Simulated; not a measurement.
# TiSeS monolayer, Janus: phonon inputs changed, part 2 of 2

Aim: a phonon run on TiSeS monolayer, Janus at the usual settings, then tests of other inputs against it.

DFT PBEsol, scalar-relativistic, plane waves, PAW.

So far, highest frequency on the path or at a solved wavevector (cm⁻¹): step 3 (response at finite wavevector) 371.

## Step 5: Test: listed wavevectors

The change under test: listed wavevectors. Wavevectors can be solved one by one, with no interpolation.

Input file input.yaml:

```yaml
crystal:
  lattice:
    - [3.4100483429, 0.0, 0.0]
    - [-1.7050241714, 2.9531884931, 0.0]
    - [0.0, 0.0, 30.0]
  atoms:
    - { symbol: Ti, position: [0.0, 0.0, 0.3353172443] }
    - { symbol: S, position: [0.3333333333, 0.6666666667, 0.3801414236] }
    - { symbol: Se, position: [0.6666666667, 0.3333333333, 0.2812079988] }
  periodic: [true, true, false]
kpoints:
  mp_grid: { grid: [18, 18, 1] }
hamiltonian:
  xc: pbesol
scf:
  occupations: { method: methfessel_paxton, width: 0.15 }
output:
  eigenvalues: true
phonons:
  method: dfpt
  qpoints: [[0.5, 0, 0], [0.5, 0.5, 0], [0.25, 0, 0]]
```

Started as:

```
$ dft run input.yaml --threads 8 --pin off --max-ram 14336MiB --backend cpu --events-out ev --progress --plain --runs-dir out
```

Numbers of over 12 decimals in the logs are rounded to 6 here.

The log of the run:

```text
Warning: the 18x18x1 k mesh does not hold 1 of the 3 requested q, among them q = (0.25, 0, 0) of phonons.qpoints (the mesh's divisions times q: (4.5, 0, 0)), which it misses, and the deck smears. If the converged state has partly filled bands (fractional occupations, or a band filled at one k or k + q and empty at another: a metal; a gapped crystal whose smearing reaches a band edge, as Fermi-Dirac does for a gap under about twenty widths; or one whose k mesh leaves the Fermi level beyond a band edge at some k + q) the run will refuse this, after the SCF or at the pair pass of the first q whose k + q partners show such bands. [rest of the remark cut]
Warning: the 18x18x1 k mesh does not hold 1 of the 3 requested q, among them q = (0.25, 0, 0) of phonons.qpoints (the mesh's divisions times q: (4.5, 0, 0)), which it misses. Where each spin channel of the converged state fills one whole number of bands, its own, at every k and k + q (a gapped crystal under scf.occupations.method: fixed, without spin polarisation, is such a state), the run solves such a q all the sam [...]
Engine: dft, aarch64-unknown-linux-gnu
Pseudopotentials: kind: paw
Pseudopotential: Ti, paw, valence charge 12, recommended cutoff 420 eV (normal), Ti.paw
Pseudopotential: S, paw, valence charge 6, recommended cutoff 420 eV (normal), S.paw
Pseudopotential: Se, paw, valence charge 16, recommended cutoff 420 eV (normal), Se.paw
Functional definition: PBEsol
  exchange = pbesol_x
  correlation = pbesol_c
Crystal: 3 atoms, lattice volume = 302.115 Å³
Basis set: ecut = 420 eV (smoothed over ±3.0 %; plane waves to 437.0 eV, density to 1747.9 eV), 6265 PW (Γ), exchange–correlation on 48×48×432 points (8 copies of the dense FFT grid, shifted against one another)
Bands: 21, of which v1, the nominal top of the filled ones, is band 17 counted from 1 (16 counted from 0)
Symmetry: 6 space group operations
k-points: 91 of 324 (irreducible under 2 space group operations, time reversal used)
Non-local potential: Ti, projectors of the file, l = 0: 3, l = 1: 2, l = 2: 3, l = 3: 1
Non-local potential: S, projectors of the file, l = 0: 2, l = 1: 2, l = 2: 2
Non-local potential: Se, projectors of the file, l = 0: 2, l = 1: 2, l = 2: 3, l = 3: 1
PAW form: soft (Blöchl's): semilocal exchange-correlation on the pseudo side does not see the compensation charge
PAW frozen core: Ti, regenerated for the run's functional, and the local potential with it (the file was generated under x = pbe(κ = 0.804, μ = 0.219515), c = pbe(β = 0.066725))
PAW frozen core: S, regenerated for the run's functional, and the local potential with it (the file was generated under x = pbe(κ = 0.804, μ = 0.219515), c = pbe(β = 0.066725))
[...]
SCF iter   5: F=—  HF=-8786.691798 eV  |F-HF|=—  |Δ(HF+E_count)|=   1.06e-4  S|Δr|=    0.00e0  Δρ=3.92e-5  dr2=5.62e-6  ethr=2.58e-7  ⟨swp⟩=3.0  Hψ=3992  notcnv=0
SCF iter   6: F=—  HF=-8786.691803 eV  |F-HF|=—  |Δ(HF+E_count)|=   5.09e-6  S|Δr|=    0.00e0  Δρ=1.33e-5  dr2=5.63e-7  ethr=1.65e-8  ⟨swp⟩=3.0  Hψ=4223  notcnv=0
SCF iter   7: F=—  HF=-8786.691861 eV  |F-HF|=—  |Δ(HF+E_count)|=   5.84e-5  S|Δr|=    0.00e0  Δρ=3.40e-6  dr2=3.82e-8  ethr=1.66e-9  ⟨swp⟩=3.1  Hψ=3520  notcnv=0
SCF iter   8: F=—  HF=-8786.691861 eV  |F-HF|=—  |Δ(HF+E_count)|=   2.18e-7  S|Δr|=    0.00e0  Δρ=1.14e-6  dr2=4.49e-9  ethr=1.12e-10  ⟨swp⟩=3.6  Hψ=4297  notcnv=0
SCF iter   9: F=—  HF=-8786.691861 eV  |F-HF|=—  |Δ(HF+E_count)|=   4.01e-8  S|Δr|=    0.00e0  Δρ=3.30e-7  dr2=1.88e-10  ethr=1.32e-11  ⟨swp⟩=2.9  Hψ=3748  notcnv=0
SCF iter  10: F=—  HF=-8786.691861 eV  |F-HF|=—  |Δ(HF+E_count)|=   9.42e-9  S|Δr|=    0.00e0  Δρ=8.85e-8  dr2=2.36e-11  ethr=1.00e-12  ⟨swp⟩=3.5  Hψ=3746  notcnv=0
SCF iter  11: F=-8786.691861 eV  HF=-8786.691861 eV  |F-HF|=2.11e-10  |Δ(HF+E_count)|=  8.26e-10  S|Δr|=    0.00e0  Δρ=2.65e-8  dr2=5.12e-12  ethr=1.00e-12  ⟨swp⟩=11.5  Hψ=12668  notcnv=0
SCF 1 converged in 11 iterations: F = -8786.691861 eV  dr2 = 5.12e-12
[...]
DFPT response loops at Γ: preconditioner auto → none (partly filled bands, converged f_vac=0.775); β = 0.50; Broyden in place of MSR1
Step failed. What follows is not a result of the run: it is the report of the last solve that finished, which converged after 11 SCF iterations.
Free energy (F): -8786.691861 eV
Harris-Foulkes:  -8786.691861 eV  (|F-HF|=2.11e-10)
Internal energy: -8786.692098 eV  (E = F + TS)
E sigma→0 (E₀):  -8786.691921 eV
Entropy (-TS):   0.000237 eV (0.079 meV/atom)
Fermi energy:    -5.422873 eV
--- Per-component energies (eV) ---
  E_band       = -1058.697835
  E_kinetic    = 498.162955
  E_local      = -66618.088268  (includes V_loc(G=0)·N_el)
  E_nonlocal   = -556.537642
  E_hartree    = 32940.875972
  E_xc         = -297.155215
  E_vxc        = -308.213727  (∫ρ·V_xc dr)
  E_paw        = -3473.365138  (= ΣΔE_a)
  E_vpaw       = 44.227327  (= ΣTr[D̂ρ^β])
  E_aug_tail   = -0.000440  (compensation charges beyond the density's cutoff)
  E_ewald      = 28718.205895
  E_core_change = 1.209784  (= ΣΔE_core)
  E_smearing   = 0.000237  (= −TS)
  E_closure    = -0.000000  (closes the sum)
  Σ components = -8786.691861   (vs F -8786.691861, Δ=0.00e0)
--- Band table (eV; the first three rows and the last of 91) ---
  k-point 0: bands = [... 13 lower, -8.1139, -7.1070, -4.9833, -4.9833, -4.9376, -4.9376, -4.4491, -1.7011]
  k-point 1: bands = [... 13 lower, -8.1040, -6.9846, -5.4894, -5.3347, -4.7877, -4.5976, -4.2976, -1.8922]
  k-point 2: bands = [... 13 lower, -8.0783, -6.7852, -6.2102, -5.6884, -4.8147, -4.2818, -4.0836, -2.2697]
  k-point 90: bands = [... 13 lower, -8.6900, -8.3501, -7.9750, -7.3713, -4.5061, -4.0062, -3.6967, -2.6615]
End of that report.
Error: the 18x18x1 k mesh cannot serve 1 of the 3 requested q, among them q = (0.25, 0, 0) of phonons.qpoints (the mesh's divisions times q: (4.5, 0, 0)), which it misses, and this state has partly filled bands (fractional occupations, or a band filled at one k or k + q and empty at another: a metal; a gapped crystal whose smearing reaches a band edge, as Fermi-Dirac does for a gap under about twenty widths; or one w [...]
```

The job ended after 14 s (8 threads of Arm Neoverse V1, shared host; peak memory 1.8 GiB).

The run ended with an error after its SCF cycle had converged; no result of it is taken.

The program's message: “the 18x18x1 k mesh cannot serve 1 of the 3 requested q, among them q = (0.25, 0, 0) of phonons.qpoints (the mesh's divisions times q: (4.5, 0, 0)), which it misses, and this state has partly filled ba …”

## Step 6: Test: response accuracy low

The change under test: response accuracy low. The key sets when the response loops end. Against the base run the input also has a 2×2×1 q mesh.

Edit input.yaml of step 5 so:

```diff
@@ -20,2 +20,11 @@
   method: dfpt
-  qpoints: [[0.5, 0, 0], [0.5, 0.5, 0], [0.25, 0, 0]]
+  qmesh: [2, 2, 1]
+  temperatures: { t_max: 1000, t_step: 50 }
+  qpath:
+    path:
+      - [0.0, 0.0, 0.0]
+      - [0.5, 0.0, 0.0]
+      - [0.33333333, 0.33333333, 0.0]
+      - [0.0, 0.0, 0.0]
+    npoints: 10
+  response_accuracy: low
```

The log of the run:

```text
[...]
Crystal: 3 atoms, lattice volume = 302.115 Å³
Basis set: ecut = 420 eV, 5909 PW (Γ), exchange–correlation on 48×48×432 points (8 copies of the dense FFT grid, shifted against one another)
Bands: 21, of which v1, the nominal top of the filled ones, is band 17 counted from 1 (16 counted from 0)
Symmetry: 6 space group operations
k-points: 37 of 324 (time reversal used)
[...]
SCF iter   1: F=—  HF=-8786.712240 eV  |F-HF|=—  |Δ(HF+E_count)|=         —  Δρ=3.06e-3  dr2=2.26e-1  ethr=1.77e-3  ⟨swp⟩=10.1  Hψ=5051  notcnv=0
[...]
SCF iter  11: F=-8786.691865 eV  HF=-8786.691865 eV  |F-HF|=1.53e-10  |Δ(HF+E_count)|=  9.88e-10  S|Δr|=    0.00e0  Δρ=2.49e-8  dr2=4.70e-12  ethr=1.00e-12  ⟨swp⟩=11.8  Hψ=5189  notcnv=0
SCF 1 converged in 11 iterations: F = -8786.691865 eV  dr2 = 4.70e-12
[...]
SCF converged after 11 iterations
[...]
Free energy (F): -8786.691865 eV
[...]
Internal energy: -8786.692102 eV  (E = F + TS)
E sigma→0 (E₀):  -8786.691924 eV
Entropy (-TS):   0.000237 eV (0.079 meV/atom)
Fermi energy:    -5.422875 eV
[...]
--- Band table (eV; the first three rows and the last of 37) ---
  k-point 0: bands = [... 13 lower, -8.1139, -7.1070, -4.9833, -4.9833, -4.9376, -4.9376, -4.4491, -1.7011]
  k-point 1: bands = [... 13 lower, -8.1040, -6.9846, -5.4894, -5.3347, -4.7877, -4.5976, -4.2976, -1.8922]
  k-point 2: bands = [... 13 lower, -8.0783, -6.7852, -6.2102, -5.6884, -4.8147, -4.2818, -4.0836, -2.2697]
  k-point 36: bands = [... 13 lower, -9.6069, -8.3084, -7.9614, -7.8250, -4.2370, -3.9445, -3.8454, -2.3742]
[...]
ASR residual: 1.090e-4 → 0.000e0 eV/Å²; symmetrization residual: 4.623e-5 eV/Å²
  ASR residual per site (eV/Å²): 1.09e-4 6.89e-5 5.87e-5
  Γ frequencies (cm⁻¹): 0.00 0.00 0.00 121.69 121.69 227.90 227.90 245.52 370.77
--- Phonons (arbitrary-q DFPT): 2 irreducible q on the 2×2×1 mesh ---
[...]
interpolated dispersion: 31 rows × 9 modes
[...]
```

Elapsed: 2 min, on 8 threads; peak memory 2.1 GiB; 16 min of CPU time.

Numbers from this step:

| Quantity | Value |
| --- | --- |
| sum-rule residual before enforcement | 1.09e-4 eV/Å² |

Frequencies (cm⁻¹) solved at each irreducible wavevector; negative means imaginary. Frequencies by wavevector, by row:

```csv
q in reciprocal lattice units,star,mode 1,mode 2,mode 3,mode 4,mode 5,mode 6,mode 7,mode 8,mode 9
0 0 0,1,0,0,0,121.7,121.7,227.9,227.9,245.5,370.8
0 -0.5 0,3,-82.6,101.8,129.7,163.7,204.5,222.6,229,306.6,354.9
```

Patterns of degenerate modes are one choice out of their space. The modes at Γ (shares of kinetic energy by element, %):

```csv
mode,frequency (cm⁻¹),symmetry,Ti %,S %,Se %
1,0.0,acoustic,30,20,50
2,0.0,acoustic,30,20,50
3,0.0,acoustic,30,20,50
4,121.7,E,52,3,45
5,121.7,E,52,3,45
6,227.9,E,18,77,5
7,227.9,E,18,77,5
8,245.5,A1,15,38,48
9,370.8,A1,55,42,3
```

With response accuracy low the modes at Γ move by less than 0.1 cm⁻¹.

## Step 7: What came out

* highest optical mode at the zone centre (no LO-TO term), base: 371 cm⁻¹
* lowest optical zone-centre mode, base: 122 cm⁻¹
* highest optical mode at the zone centre (no LO-TO term), response accuracy low: 371 cm⁻¹
* lowest optical zone-centre mode, response accuracy low: 122 cm⁻¹

With a key typed from memory the run was refused at the start: a misspelt key. With listed wavevectors the run ended with an error. With response accuracy low the modes at Γ move by less than 0.1 cm⁻¹. The base run itself has imaginary modes: it ran to its end, but the structure is not a minimum. With no gap, or one that is small against the smearing, the frequencies hang on the k mesh and the smearing, most of all near Kohn anomalies. In a sheet or slab the interpolated bending branch near Γ is rough, since the rotational sum rule isn't imposed. A semilocal functional can close a gap that the real compound would have, so the metallic treatment may be an artefact of the level. A phonon run warned that its eigensolver left some bands unconverged in a pass. The starting cell was built on a prototype and not taken from a measurement. These are harmonic frequencies at zero temperature: anharmonic shifts, linewidths and thermal expansion are left out.

[Logs are printed without paths, hosts, clocks, repeated set-up lines and the standing remarks that a program may print on its own settings, such as how far it seeks lower states.]

[Hosts, paths, dates, database ids (printed as entryN), source tags and the programs' standing remarks are cut or masked in the printed files.]
